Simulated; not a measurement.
# What ScAs (model cell, started as CsCl type) distorts into, part 2 of 3

Wanted: the energy along a soft mode of ScAs (model cell, started as CsCl type) and the structure at the end.

DFT PBE, scalar-relativistic, plane waves, PAW; PAW set soft_1.

So far, highest frequency on the path or at a solved wavevector (cm⁻¹): step 2 (response at finite wavevector) 202. Also lowest frequency on the path (cm⁻¹): step 2 -139.

The structure was built from a prototype and need not be the compound's stable phase.

## Step 4: The mode frozen in, largest atomic shift 0.32 Å

The atoms are moved along the unstable eigenvector, the largest shift by 0.32 Å, with the cell fixed.

The input, input.yaml:

```yaml
crystal:
  lattice:
    - [3.3902362257, 0.0, 0.0]
    - [0.0, 3.3902362257, 0.0]
    - [0.0, 0.0, 6.7804724514]
  atoms:
    - { symbol: Sc, position: [0.0667428919, 0.0667428919, 0.0] }
    - { symbol: Sc, position: [-0.0667428919, -0.0667428919, 0.5] }
    - { symbol: As, position: [0.5, 0.5, 0.25] }
    - { symbol: As, position: [0.5, 0.5, 0.75] }
kpoints:
  mp_grid: { grid: [12, 12, 6] }
hamiltonian:
  xc: pbe
  pseudopotentials: { kind: paw, paw: { folder: soft_1 } }
scf:
  occupations: { method: methfessel_paxton, width: 0.2 }
output:
  forces: true
  stress: true
  eigenvalues: true
```

Started as:

```bash
$ dft run input.yaml --threads 4 --pin off --max-ram 10240MiB --backend cpu --events-out ev --progress --plain --runs-dir out
```

Numbers of over 12 decimals in the logs are rounded to 6 here.

What it wrote:

```text
[...]
Crystal: 4 atoms, lattice volume = 77.933 Å³
Basis set: ecut = 420 eV, 1507 PW (Γ), exchange–correlation on 48×48×96 points (8 copies of the dense FFT grid, shifted against one another)
Bands: 32, of which v1, the nominal top of the filled ones, is band 26 counted from 1 (25 counted from 0)
Symmetry: 8 space group operations
[...]
k-points: 172 of 864
[...]
k-point 0: bands = [... 22 lower, 11.0944, 11.3565, 11.4253, 11.4338, 12.0321, 12.3304, 13.5509, 13.8850, ... 2 higher]
  k-point 1: bands = [... 22 lower, 10.9977, 11.1448, 11.1639, 11.7069, 11.9049, 12.6532, 13.3585, 14.0032, ... 2 higher]
  k-point 2: bands = [... 22 lower, 10.9745, 11.0300, 11.2226, 11.6423, 12.0958, 12.9766, 13.1552, 14.1053, ... 2 higher]
  k-point 171: bands = [... 22 lower, 7.9454, 7.9454, 9.8307, 9.8307, 12.3471, 12.3471, 13.9097, 13.9097, ... 2 higher]
[key lines of the parts left out:]
SCF converged after 8 iterations
Free energy (F): -13987.583303 eV
Fermi energy:    11.916325 eV
P = ⅓ Tr σ = 1.4867 GPa (14.867 kbar)
```

Elapsed: 4.7 s, on 4 threads of Arm Neoverse V2, shared host; peak memory 0.6 GiB; 18 s of CPU time.

Numbers from this step:

```
pressure                         : 1.487 GPa
energy from the undistorted cell : -26.73 meV/atom
```

The energy, extrapolated to zero smearing, is -26.73 meV/atom against the undistorted cell.

The run ends at a pressure of 1.49 GPa, with forces up to 0.031 eV/Å.

## Step 5: Energy along the mode, all amplitudes (two of the runs are shown above)

An imaginary frequency means negative curvature, so the energy should fall and then rise again as anharmonic terms take over.

Numbers from this step:

- depth at the lowest point sampled: 26.73 meV/atom
- largest atomic shift at that point: 0.32 Å

The energy from the parent by largest atomic shift:

| largest atomic shift (Å) | energy from the parent (meV/atom) |
| --- | --- |
| 0.000 | 0 |
| 0.040 | -1.30 |
| 0.080 | -4.79 |
| 0.140 | -12.1 |
| 0.220 | -21.7 |
| 0.320 | -26.7 |
| 0.450 | -7.11 |
| 0.600 | 81.1 |

Displacement at unit largest shift by atom:

| atom | x (Å) | y (Å) | z (Å) | size |
| --- | --- | --- | --- | --- |
| Sc1 | 0.707 | 0.707 | 0.000 | 1.000 |
| Sc2 | -0.707 | -0.707 | 0.000 | 1.000 |
| As3 | 0.000 | 0.000 | 0.000 | 0.000 |
| As4 | 0.000 | 0.000 | 0.000 | 0.000 |

The lowest of the steps tried is at 0.32 Å, 26.7 meV/atom below the parent; the bottom of the well need not coincide with a step.

## Step 6: Relaxing from the distorted cell

Starting from the lowest point found, all atoms and the cell are let go, so that strain and other modes of the same symmetry can join in.

input.yaml: that of step 4 with these lines changed.

```diff
@@ -21 +21,6 @@
   eigenvalues: true
+relax:
+  adjacent_minimum: "off"
+  f_tol: 0.002
+  max_steps: 120
+  cell: { stress_tol: 0.03 }
```

What it wrote:

```text
[...]
Crystal: 4 atoms, lattice volume = 77.933 Å³
Basis set: ecut = 420 eV, 1507 PW (Γ), exchange–correlation on 48×48×96 points (8 copies of the dense FFT grid, shifted against one another)
Bands: 32, of which v1, the nominal top of the filled ones, is band 26 counted from 1 (25 counted from 0)
Symmetry: 8 space group operations
[...]
k-points: 172 of 864
[...]
SCF iter   1: F=—  HF=-13988.334347 eV  |F-HF|=—  |Δ(HF+E_count)|=         —  Δρ=5.09e-2  dr2=3.25e0  ethr=3.10e-3  ⟨swp⟩=5.1  Hψ=17817  notcnv=0
[...]
SCF iter   8: F=-13987.583303 eV  HF=-13987.583303 eV  |F-HF|=1.28e-8  |Δ(HF+E_count)|=   1.69e-7  S|Δr|=    0.00e0  Δρ=8.79e-6  dr2=4.95e-8  ethr=1.92e-10  ⟨swp⟩=5.8  Hψ=24413  notcnv=0
SCF 1 converged in 8 iterations: F = -13987.583303 eV  dr2 = 4.95e-8
[...]
relax step   1: F+E_penalty+E_count = -13987.58330337 eV  Δ(F+E_penalty+E_count) = +0.000e0 eV  max|allowed force component| = 2.191e-2 eV/Å  Δτ_max = 0.0000 Å  P = +1.487 GPa  Ω = 77.933 Å³  (8 SCF iters, dr2 threshold 1.00e-7 eV, accepted)
Crystal: 4 atoms, lattice volume = 82.028 Å³
Basis set: ecut = 420 eV, 1587 PW (Γ), exchange–correlation on 48×48×96 points (8 copies of the dense FFT grid, shifted against one another)
[...]
SCF iter   6: F=-13987.583067 eV  HF=-13987.583067 eV  |F-HF|=3.25e-9  |Δ(HF+E_count)|=   5.60e-7  S|Δr|=    0.00e0  Δρ=1.48e-5  dr2=2.09e-7  ethr=7.69e-10  ⟨swp⟩=6.4  Hψ=25213  notcnv=0
SCF 2 converged in 6 iterations: F = -13987.583067 eV  dr2 = 2.09e-7
relax step   2: F+E_penalty+E_count = -13987.58306700 eV  Δ(F+E_penalty+E_count) = +2.364e-4 eV  max|allowed force component| = 1.183e-2 eV/Å  Δτ_max = 0.0542 Å  P = -2.186 GPa  Ω = 82.028 Å³  energy of the carried Pulay correction = -4.025e-4 eV  (6 SCF iters, dr2 threshold 4.00e-7 eV, accepted)
Crystal: 4 atoms, lattice volume = 80.438 Å³
Basis set: ecut = 420 eV, 1561 PW (Γ), exchange–correlation on 48×48×96 points (8 copies of the dense FFT grid, shifted against one another)
[...]
SCF iter   6: F=-13987.604188 eV  HF=-13987.604188 eV  |F-HF|=1.83e-9  |Δ(HF+E_count)|=   4.58e-8  S|Δr|=    0.00e0  Δρ=4.71e-6  dr2=1.93e-8  ethr=7.69e-10  ⟨swp⟩=4.7  Hψ=21138  notcnv=0
SCF 3 converged in 6 iterations: F = -13987.604188 eV  dr2 = 1.93e-8
[...]
relax step   3: F+E_penalty+E_count = -13987.60418788 eV  Δ(F+E_penalty+E_count) = -2.112e-2 eV  max|allowed force component| = 8.928e-3 eV/Å  Δτ_max = 0.0070 Å  P = -0.813 GPa  Ω = 80.438 Å³  energy of the carried Pulay correction = -2.487e-4 eV  (6 SCF iters, dr2 threshold 4.00e-7 eV, accepted)
[... from here on, the SCF cycles and remarks between the steps are left out ...]
relax step   4: F+E_penalty+E_count = -13987.70150497 eV  Δ(F+E_penalty+E_count) = -9.732e-2 eV  max|allowed force component| = 9.398e-2 eV/Å  Δτ_max = 0.0449 Å  P = +1.623 GPa  Ω = 78.236 Å³  energy of the carried Pulay correction = -3.058e-5 eV  (6 SCF iters, dr2 threshold 4.00e-7 eV, accepted)
relax step   5: F+E_penalty+E_count = -13987.84751604 eV  Δ(F+E_penalty+E_count) = -1.460e-1 eV  max|allowed force component| = 5.108e-2 eV/Å  Δτ_max = 0.0568 Å  P = +4.090 GPa  Ω = 76.676 Å³  energy of the carried Pulay correction = +1.278e-4 eV  (7 SCF iters, dr2 threshold 4.00e-7 eV, accepted)
relax step   6: F+E_penalty+E_count = -13988.02016395 eV  Δ(F+E_penalty+E_count) = -1.726e-1 eV  max|allowed force component| = 4.256e-2 eV/Å  Δτ_max = 0.0627 Å  P = +2.555 GPa  Ω = 78.630 Å³  energy of the carried Pulay correction = -7.001e-5 eV  (7 SCF iters, dr2 threshold 4.00e-7 eV, accepted)
relax step   7: F+E_penalty+E_count = -13988.19826396 eV  Δ(F+E_penalty+E_count) = -1.781e-1 eV  max|allowed force component| = 8.592e-2 eV/Å  Δτ_max = 0.0691 Å  P = +2.170 GPa  Ω = 79.619 Å³  energy of the carried Pulay correction = -1.682e-4 eV  (7 SCF iters, dr2 threshold 4.00e-7 eV, accepted)
relax step   8: F+E_penalty+E_count = -13988.35598876 eV  Δ(F+E_penalty+E_count) = -1.577e-1 eV  max|allowed force component| = 6.129e-2 eV/Å  Δτ_max = 0.0763 Å  P = +1.122 GPa  Ω = 80.918 Å³  energy of the carried Pulay correction = -2.954e-4 eV  (8 SCF iters, dr2 threshold 4.00e-7 eV, accepted)
relax step   9: F+E_penalty+E_count = -13988.45023241 eV  Δ(F+E_penalty+E_count) = -9.424e-2 eV  max|allowed force component| = 4.278e-2 eV/Å  Δτ_max = 0.0524 Å  P = +0.619 GPa  Ω = 80.783 Å³  energy of the carried Pulay correction = -2.823e-4 eV  (7 SCF iters, dr2 threshold 4.00e-7 eV, accepted)
relax step  10: F+E_penalty+E_count = -13988.46408107 eV  Δ(F+E_penalty+E_count) = -1.385e-2 eV  max|allowed force component| = 1.614e-2 eV/Å  Δτ_max = 0.0333 Å  P = -0.103 GPa  Ω = 80.463 Å³  energy of the carried Pulay correction = -2.511e-4 eV  (7 SCF iters, dr2 threshold 4.00e-7 eV, accepted)
relax step  11: F+E_penalty+E_count = -13988.46765707 eV  Δ(F+E_penalty+E_count) = -3.576e-3 eV  max|allowed force component| = 6.614e-3 eV/Å  Δτ_max = 0.0071 Å  P = -0.054 GPa  Ω = 80.828 Å³  energy of the carried Pulay correction = -2.867e-4 eV  (6 SCF iters, dr2 threshold 4.00e-7 eV, accepted)
relax step  12: F+E_penalty+E_count = -13988.46777817 eV  Δ(F+E_penalty+E_count) = -1.211e-4 eV  max|allowed force component| = 8.576e-4 eV/Å  Δτ_max = 0.0026 Å  P = -0.027 GPa  Ω = 80.771 Å³  energy of the carried Pulay correction = -2.811e-4 eV  (4 SCF iters, dr2 threshold 5.65e-8 eV, accepted)
relax step  13: F+E_penalty+E_count = -13988.46778363 eV  Δ(F+E_penalty+E_count) = -5.461e-6 eV  max|allowed force component| = 7.024e-5 eV/Å  Δτ_max = 0.0001 Å  P = +0.001 GPa  Ω = 80.748 Å³  energy of the carried Pulay correction = -2.789e-4 eV  (5 SCF iters, dr2 threshold 4.60e-9 eV, accepted)
relax step  14: F+E_penalty+E_count = -13988.63245589 eV  Δ(F+E_penalty+E_count) = -1.647e-1 eV  max|allowed force component| = 7.143e-3 eV/Å  Δτ_max = 0.0000 Å  P = +2.181 GPa  Ω = 80.748 Å³  stress off target by 6.08e0 GPa  SCF on the basis re-selected at this cell (its energy is not comparable with the rows above)  (9 SCF iters)
relax step  15: F+E_penalty+E_count = -13988.71703888 eV  Δ(F+E_penalty+E_count) = -8.458e-2 eV  max|allowed force component| = 1.136e-3 eV/Å  Δτ_max = 0.0255 Å  P = +0.927 GPa  Ω = 81.679 Å³  energy of the carried Pulay correction = -9.982e-5 eV  (7 SCF iters, dr2 threshold 4.00e-7 eV, accepted)
relax step  16: F+E_penalty+E_count = -13988.74840145 eV  Δ(F+E_penalty+E_count) = -3.136e-2 eV  max|allowed force component| = 3.412e-2 eV/Å  Δτ_max = 0.0221 Å  P = +0.122 GPa  Ω = 82.027 Å³  energy of the carried Pulay correction = -1.473e-4 eV  (7 SCF iters, dr2 threshold 4.00e-7 eV, accepted)
relax step  17: F+E_penalty+E_count = -13988.75281015 eV  Δ(F+E_penalty+E_count) = -4.409e-3 eV  max|allowed force component| = 2.062e-2 eV/Å  Δτ_max = 0.0018 Å  P = +0.045 GPa  Ω = 81.761 Å³  energy of the carried Pulay correction = -1.314e-4 eV  (7 SCF iters, dr2 threshold 4.00e-7 eV, accepted)
relax step  18: F+E_penalty+E_count = -13988.75450941 eV  Δ(F+E_penalty+E_count) = -1.699e-3 eV  max|allowed force component| = 3.276e-4 eV/Å  Δτ_max = 0.0045 Å  P = +0.008 GPa  Ω = 81.872 Å³  energy of the carried Pulay correction = -1.385e-4 eV  (6 SCF iters, dr2 threshold 4.00e-7 eV, accepted)
relax step  19: F+E_penalty+E_count = -13988.75454379 eV  Δ(F+E_penalty+E_count) = -3.438e-5 eV  max|allowed force component| = 1.303e-4 eV/Å  Δτ_max = 0.0005 Å  P = -0.005 GPa  Ω = 81.877 Å³  energy of the carried Pulay correction = -1.390e-4 eV  (5 SCF iters, dr2 threshold 2.14e-8 eV, accepted)
relax step  20: F+E_penalty+E_count = -13988.75518923 eV  Δ(F+E_penalty+E_count) = -6.454e-4 eV  max|allowed force component| = 2.428e-5 eV/Å  Δτ_max = 0.0000 Å  P = +0.011 GPa  Ω = 81.877 Å³  stress off target by 3.69e-2 GPa  SCF on the basis re-selected at this cell (its energy is not comparable with the rows above)  (6 SCF iters)
relax step  21: F+E_penalty+E_count = -13988.75519213 eV  Δ(F+E_penalty+E_count) = -2.904e-6 eV  max|allowed force component| = 3.798e-6 eV/Å  Δτ_max = 0.0002 Å  P = +0.000 GPa  Ω = 81.885 Å³  energy of the carried Pulay correction = -6.505e-7 eV  (4 SCF iters, dr2 threshold 3.40e-9 eV, accepted)
[...]
SCF iter   5: F=-13988.755194 eV  HF=-13988.755194 eV  |F-HF|=0.00e0  |Δ(HF+E_count)|=  4.37e-11  S|Δr|=    0.00e0  Δρ=6.34e-8  dr2=2.43e-12  ethr=1.00e-12  ⟨swp⟩=5.1  Hψ=20765  notcnv=0
SCF 22 converged in 5 iterations: F = -13988.755194 eV  dr2 = 2.43e-12
relax step  22: F+E_penalty+E_count = -13988.75519382 eV  Δ(F+E_penalty+E_count) = -1.691e-6 eV  max|allowed force component| = 1.066e-5 eV/Å  Δτ_max = 0.0000 Å  P = +0.000 GPa  Ω = 81.885 Å³  stress off target by 2.45e-3 GPa  SCF on the basis re-selected at this cell (its energy is not comparable with the rows above)  (5 SCF iters)
[...]
SCF converged after 5 iterations
[...]
Free energy (F): -13988.755194 eV
[...]
Internal energy: -13988.757928 eV  (E = F + TS)
E sigma→0 (E₀):  -13988.755877 eV
Entropy (-TS):   0.002735 eV (0.684 meV/atom)
Fermi energy:    11.495857 eV
[...]
--- Forces (eV/Å), atoms counted from 1 ---
  atom   1  Sc     0.00001066     0.00001066    -0.00000000
  atom   2  Sc    -0.00001066    -0.00001066     0.00000000
  atom   3  As    -0.00000000    -0.00000000    -0.00000000
  atom   4  As     0.00000000     0.00000000    -0.00000000
  max |Σ_I F_I| component: 2.78e-17 eV/Å
--- Stress (GPa, compression-positive) ---
        0.001027       0.001426      -0.000000
        0.001426       0.001027       0.000000
       -0.000000       0.000000      -0.000637
  P = ⅓ Tr σ = 0.0005 GPa (0.005 kbar)
--- Band table (eV; the first three rows and the last of 172) ---
  k-point 0: bands = [... 22 lower, 8.5451, 10.3386, 10.3388, 11.7517, 11.8785, 11.8787, 11.9814, 11.9814, ... 2 higher]
  k-point 1: bands = [... 22 lower, 8.6061, 10.0443, 10.0446, 11.4869, 12.0989, 12.0989, 12.2342, 12.2344, ... 2 higher]
  k-point 2: bands = [... 22 lower, 8.7923, 9.5445, 9.5447, 10.2554, 12.4250, 12.4250, 12.7967, 12.7968, ... 2 higher]
  k-point 171: bands = [... 22 lower, 8.9158, 8.9158, 8.9556, 8.9556, 11.9776, 11.9776, 13.0161, 13.0161, ... 2 higher]
--- Relaxed structure (19 steps of the walk, 19 accepted, 3 SCFs on fresh bases) ---
  F+E_penalty+E_count = -13988.75519382 eV   max|allowed force component| = 1.066e-5 eV/Å   (the final SCF, on the basis selected at the relaxed cell)
  cell:  # Å, volume = 81.8854 Å³
    - [3.862653, 1.034933, 0.0]
    - [1.034933, 3.862653, 0.0]
    - [0.0, 0.0, 5.912726]
  atoms:
    - { symbol: Sc, position: [0.166663, 0.166663, 0] }
    - { symbol: Sc, position: [-0.166663, -0.166663, 0.500000] }
    - { symbol: As, position: [0.500000, 0.500000, 0.250000] }
    - { symbol: As, position: [0.500000, 0.500000, 0.750000] }
```

Wall time 2.1 min (4 threads); peak memory 0.65 GiB.

The steps of the relaxation:

| step | energy less that of the first step (eV) | largest force component (eV/Å) | pressure (GPa) | volume (Å³) |
| --- | --- | --- | --- | --- |
| 1 | 0.0000 | 0.0219 | 1.49 | 77.93 |
| 2 | 0.0002 | 0.0118 | -2.19 | 82.03 |
| 3 | -0.0209 | 0.0089 | -0.81 | 80.44 |
| 4 | -0.1182 | 0.0940 | 1.62 | 78.24 |
| 5 | -0.2642 | 0.0511 | 4.09 | 76.68 |
| 6 | -0.4369 | 0.0426 | 2.56 | 78.63 |
| 7 | -0.6150 | 0.0859 | 2.17 | 79.62 |
| 8 | -0.7727 | 0.0613 | 1.12 | 80.92 |
| 9 | -0.8669 | 0.0428 | 0.62 | 80.78 |
| 10 | -0.8808 | 0.0161 | -0.10 | 80.46 |
| 11 | -0.8844 | 0.0066 | -0.05 | 80.83 |
| 12 | -0.8845 | 0.0009 | -0.03 | 80.77 |
| 13 | -0.8845 | 0.0001 | 0.00 | 80.75 |
| 14* | -1.0492 | 0.0071 | 2.18 | 80.75 |
| 15 | -1.1337 | 0.0011 | 0.93 | 81.68 |
| 16 | -1.1651 | 0.0341 | 0.12 | 82.03 |
| 17 | -1.1695 | 0.0206 | 0.04 | 81.76 |
| 18 | -1.1712 | 0.0003 | 0.01 | 81.87 |
| 19 | -1.1712 | 0.0001 | 0.00 | 81.88 |
| 20* | -1.1719 | 0.0000 | 0.01 | 81.88 |
| 21 | -1.1719 | 0.0000 | 0.00 | 81.89 |
| 22* | -1.1719 | 0.0000 | 0.00 | 81.89 |

Relaxation steps marked * repeat the geometry before them on a plane-wave basis chosen anew for their cell, so energy and pressure can jump there.

Forces are held to the 8 operations that the run works with; a distortion that breaks them can't arise in this run.

| cell as run | before | after | change |
| --- | --- | --- | --- |
| a (Å) | 3.390 | 3.999 | +18.0 % |
| b (Å) | 3.390 | 3.999 | +18.0 % |
| c (Å) | 6.780 | 5.913 | -12.8 % |
| γ (°) | 90.00 | 60.00 | -33.3 % |
| volume (Å³/atom) | 19.48 | 20.47 | +5.1 % |

The atoms that moved most (Å, as changes of fractional coordinates times the final cell):

| atom | dx | dy | dz | length |
| --- | --- | --- | --- | --- |
| Sc2 | -0.489 | -0.489 | 0.000 | 0.692 |
| Sc1 | 0.489 | 0.489 | 0.000 | 0.692 |

This step gave:

```
pressure        : 4.73e-4 GPa
volume per atom : 20.47 Å³
```

The distorted start has space group Cmcm; the relaxation ends in P6_3/mmc.

## Step 7: The new phase in its own primitive cell

The relaxed structure is symmetrised, reduced to its primitive cell and relaxed tightly, as its phonons need.

input.yaml, the sections that differ from step 6:

```yaml
crystal:
  lattice:
    - [3.9989484424, 0.0, 0.0]
    - [-1.9994742212, 3.4631909395, 0.0]
    - [0.0, 0.0, 5.9127260308]
  atoms:
    - { symbol: Sc, position: [0.3333333333, 0.6666666667, 0.75] }
    - { symbol: Sc, position: [0.6666666667, 0.3333333333, 0.25] }
    - { symbol: As, position: [0.0, 0.0, 0.0] }
    - { symbol: As, position: [0.0, 0.0, 0.5] }
kpoints:
  mp_grid: { grid: [12, 12, 8] }
relax:
  adjacent_minimum: "off"
  f_tol: 0.001
  max_steps: 60
  cell: { stress_tol: 0.01 }
# hamiltonian, scf, output: as in step 6
```

What it wrote:

```text
[...]
Crystal: 4 atoms, lattice volume = 81.886 Å³
Basis set: ecut = 420 eV, 1615 PW (Γ), exchange–correlation on 54×54×80 points (8 copies of the dense FFT grid, shifted against one another)
Bands: 32, of which v1, the nominal top of the filled ones, is band 26 counted from 1 (25 counted from 0)
Symmetry: 24 space group operations
[...]
k-points: 95 of 1152
[...]
--- Relaxed structure (4 steps of the walk, 4 accepted, 1 SCFs on fresh bases) ---
[...]
cell:  # Å, volume = 82.0530 Å³
    - [3.981939, 0.0, 0.0]
    - [-1.990970, 3.448460, 0.0]
    - [0.0, 0.0, 5.975502]
  atoms:
    - { symbol: Sc, position: [0.333333, 0.666667, 0.750000] }
    - { symbol: Sc, position: [0.666667, 0.333333, 0.25] }
    - { symbol: As, position: [0, 0, 0] }
    - { symbol: As, position: [0, 0, 0.5] }
[key lines of the parts left out:]
SCF converged after 6 iterations
Free energy (F): -13988.765878 eV
Fermi energy:    11.409291 eV
P = ⅓ Tr σ = 0.0016 GPa (0.016 kbar)
```

It took 13 s on 4 threads; peak memory 0.53 GiB.

Step by step:

| step | energy less that of the first step (eV) | largest force component (eV/Å) | pressure (GPa) | volume (Å³) |
| --- | --- | --- | --- | --- |
| 1 | 0.0000 | 0.0000 | 0.08 | 81.89 |
| 2 | -0.0026 | 0.0000 | 0.05 | 82.04 |
| 3 | -0.0030 | 0.0000 | -0.05 | 82.10 |
| 4 | -0.0031 | 0.0000 | 0.00 | 82.05 |
| 5* | -0.0031 | 0.0000 | 0.00 | 82.05 |

Relaxation steps marked * repeat the geometry before them on a plane-wave basis chosen anew for their cell, so energy and pressure can jump there.

The run keeps the 24 symmetry operations that it works with, so distortions that break them were not tested.

| conventional cell, symmetrised | before | after | change |
| --- | --- | --- | --- |
| a (Å) | 3.999 | 3.982 | -0.4 % |
| b (Å) | 3.999 | 3.982 | -0.4 % |
| c (Å) | 5.913 | 5.976 | +1.1 % |
| volume (Å³/atom) | 20.47 | 20.51 | +0.2 % |

The relaxed structure:

```xyz
4
Lattice="3.9819 0.0000 0.0000 -1.9910 3.4485 0.0000 0.0000 0.0000 5.9755" Properties=species:S:1:pos:R:3 pbc="T T T"
Sc    0.0000    2.2990    4.4816
Sc    1.9910    1.1495    1.4939
As    0.0000    0.0000    0.0000
As    0.0000    0.0000    2.9878
```

Numbers from this step:

```
pressure        : 0.001601 GPa
volume per atom : 20.51 Å³
```

The forces vanish by symmetry and the pressure is 0.002 GPa, within the tolerances set. The cell now holds 20.51 Å³/atom.

[end of part 2 of 3]

[Logs are printed without paths, hosts, clocks, repeated set-up lines and the standing remarks that a program may print on its own settings, such as how far it seeks lower states.]

[Hosts, paths, dates, database ids (printed as entryN), source tags and the programs' standing remarks are cut or masked in the printed files.]
